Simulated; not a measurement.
# Ga2O2 bilayer, AB: gap against applied field, fitted and tested on a withheld row

System: Ga2O2 bilayer, AB, 4 O and 4 Ga in the cell. Cell as run: a = 3.031, b = 3.031, c = 28.180 Å, angles 90.0, 90.0, 120.0°, 8 atoms. From the study “Ga2O2 bilayer (AB) in a perpendicular field”.

Method: plane-wave DFT, LDA, built-in PAW; response to a field along the normal, atoms held. The program's warnings: xc potential rough in thin density. Semilocal functionals give gaps that are too small, and excitons are not included. The field series itself is without spin-orbit coupling.

The smaller of the gaps on the path and on the k-mesh, counted as 0 under 0.03 eV.

Results; the value marked ? is withheld:

| applied field (V/Å) | gap (eV) |
| --- | --- |
| -0.2 | ? |
| -0.1 | 1.5899 |
| 0 | 1.5098 |
| 0.1 | 1.4173 |
| 0.2 | 1.3152 |
| 0.35 | 1.1505 |

Q: Fit the rows given and predict the gap at applied field = -0.2 V/Å.

**Law.** A field shifts band edges to first order where they sit on different layers and to second order through mixing, so the gap is fitted as a parabola in the field. In symbols, E_g = c0 + c1 F + c2 F², with gap in eV.

**Fit.** Least squares on 5 rows gives c0 = 1.50827, c1 = -0.869044 and c2 = -0.442162.

| applied field (V/Å) | computed | fit | computed − fit |
| --- | --- | --- | --- |
| -0.1 | 1.5899 | 1.59075 | -0.00085 |
| 0 | 1.5098 | 1.50827 | 0.00153 |
| 0.1 | 1.4173 | 1.41694 | 0.00036 |
| 0.2 | 1.3152 | 1.31677 | -0.00157 |
| 0.35 | 1.1505 | 1.14994 | 0.00056 |

The linear term is -0.869 eV per V/Å and the quadratic one -0.442 eV per (V/Å)².

**Prediction.** At applied field = -0.2 V/Å the law predicts 1.66439 eV. The computed value is 1.5815 eV, 0.08289 below the prediction (5.0 % of it). The row lies beyond the fitted rows, so this is an extrapolation. The miss is 76 times the rms residual of the fit, 0.00109.

So the prediction fails: the law follows the fitted rows but not this one.

Wall times in the study that this comes from, which may hold more runs than are used here (LDA, GaO, 8 atoms, k-mesh 18×18×1, cutoff 420 eV), all on 4 threads of Intel Xeon Platinum 8488C (Sapphire Rapids), shared host:

| run | runs | wall time |
| --- | --- | --- |
| SCF, bands and DOS | 2 | 30 to 31 s each |
| SCF and bands | 4 | 15 to 16 s each |

[Hosts, paths, dates, database ids (printed as entryN), source tags and the programs' standing remarks are cut or masked in the printed files.]

[Maps of the electrostatic potential energy from the program leave out the sawtooth potential of an applied field or a dipole correction, so their vacuum need not be flat; planar profiles and work functions include it.]
